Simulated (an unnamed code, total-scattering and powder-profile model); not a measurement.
# ZnCr2As2: what the settings do to G(r)

Space group P-3m1 (no. 164), a = 4.4260 Å, c = 4.9941 Å.

| site | atom | x | y | z |
| --- | --- | --- | --- | --- |
| 2d | As | 2/3 | 1/3 | 0.3043 |
| 1a | Zn | 0 | 0 | 0 |
| 2d | Cr | 2/3 | 1/3 | 0.8087 |

The structure is made up (other elements in a known structure type) and was relaxed with DFT (PBE) in that symmetry; it need not be stable.

G(r) = 4πr[ρ(r) − ρ₀] is calculated in real space: each pair gives a Gaussian of variance (Ui + Uj)(1 − δ₂/r² + Qbroad²r²) and weight bi bj/⟨b⟩², damped by exp(−(Qdamp r)²/2) and cut at Qmax. Base settings: neutron weights, Uiso As 0.0084, Zn 0.0078, Cr 0.0096 Å², Qmax 40 Å⁻¹, Qdamp 0.006 Å⁻¹, Qbroad 0.01 Å⁻¹, δ₂ 2.5 Å², r up to 8.0 Å.

Maxima of clear prominence from the shortest distance on (24 at most), r in Å (G in Å⁻²): 2.63 (3.6), 2.98 (2.4), 4.39 (3.4), 5.10 (6.0), 6.12 (-1.4), 6.76 (5.9), 7.58 (2.0).

Change: Qmax to 35.

Maxima: 2.63 (3.6), 2.98 (2.4), 4.39 (3.4), 5.10 (6.0), 6.12 (-1.4), 6.76 (5.9), 7.58 (2.0). Against the base, the maximum nearest 2.63 Å goes from 3.6 to 3.6 Å⁻² (shells may merge or split there), the r.m.s. of G beyond 5.6 Å goes from 2.73 to 2.73 and the largest change of G is -0.0 Å⁻², at 2.6 Å. Qmax sets the resolution: a lower cut widens all peaks alike and adds ripples of period 2π/Qmax.

Change: the radiation to x-rays.

Maxima: 2.63 (4.2), 4.39 (2.9), 5.10 (6.7), 6.11 (-1.5), 6.76 (6.0), 7.58 (1.6). Against the base, the maximum nearest 2.63 Å goes from 3.6 to 4.2 Å⁻² (shells may merge or split there), the r.m.s. of G beyond 5.6 Å goes from 2.73 to 2.71 and the largest change of G is +0.7 Å⁻², at 5.1 Å. Distances stay, weights change with bi bj.

Change: Qdamp to 0.005.

Maxima: 2.63 (3.6), 2.98 (2.4), 4.39 (3.4), 5.10 (6.0), 6.12 (-1.4), 6.76 (5.9), 7.58 (2.0). Against the base, the maximum nearest 2.63 Å goes from 3.6 to 3.6 Å⁻² (shells may merge or split there), the r.m.s. of G beyond 5.6 Å goes from 2.73 to 2.74 and the largest change of G is +0.0 Å⁻², at 6.8 Å. Qdamp scales G by exp(−(Qdamp r)²/2), so it lowers the near peaks least.

Change: δ₂ to 0.

Maxima: 2.64 (3.1), 4.39 (3.0), 5.10 (5.6), 6.12 (-1.4), 6.76 (5.8), 7.58 (1.9). Against the base, the maximum nearest 2.63 Å goes from 3.6 to 3.1 Å⁻² (shells may merge or split there), the r.m.s. of G beyond 5.6 Å goes from 2.73 to 2.69 and the largest change of G is -0.6 Å⁻², at 2.6 Å. δ₂ narrows mostly the nearest peaks, as correlated motion does.

**Question.** One more setting was changed from the base, and the maxima became 2.71 (3.2), 4.27 (2.0), 5.13 (4.4), 6.80 (5.2), 7.71 (1.7). Which, and how?

Against the base, the maximum nearest 2.63 Å goes from 3.6 to 3.2 Å⁻² (shells may merge or split there), the r.m.s. of G beyond 5.6 Å goes from 2.73 to 2.51, the largest change of G is +2.2 Å⁻², at 4.2 Å and the ripple well below the shortest distance goes from 0.00 to 0.19. The change: Qmax to 8. Qmax sets the resolution: a lower cut widens all peaks alike and adds ripples of period 2π/Qmax.

Measured cost of a run of the study that this comes from (unnamed code, cell relaxation, PBE, spin-polarised, ZnCr2As2, 5 atoms, k-mesh 8×8×4, cutoff 420 eV): 1.8 min on 4 threads of Arm Neoverse V1, shared host.

[A formula made up here can match a known compound.]
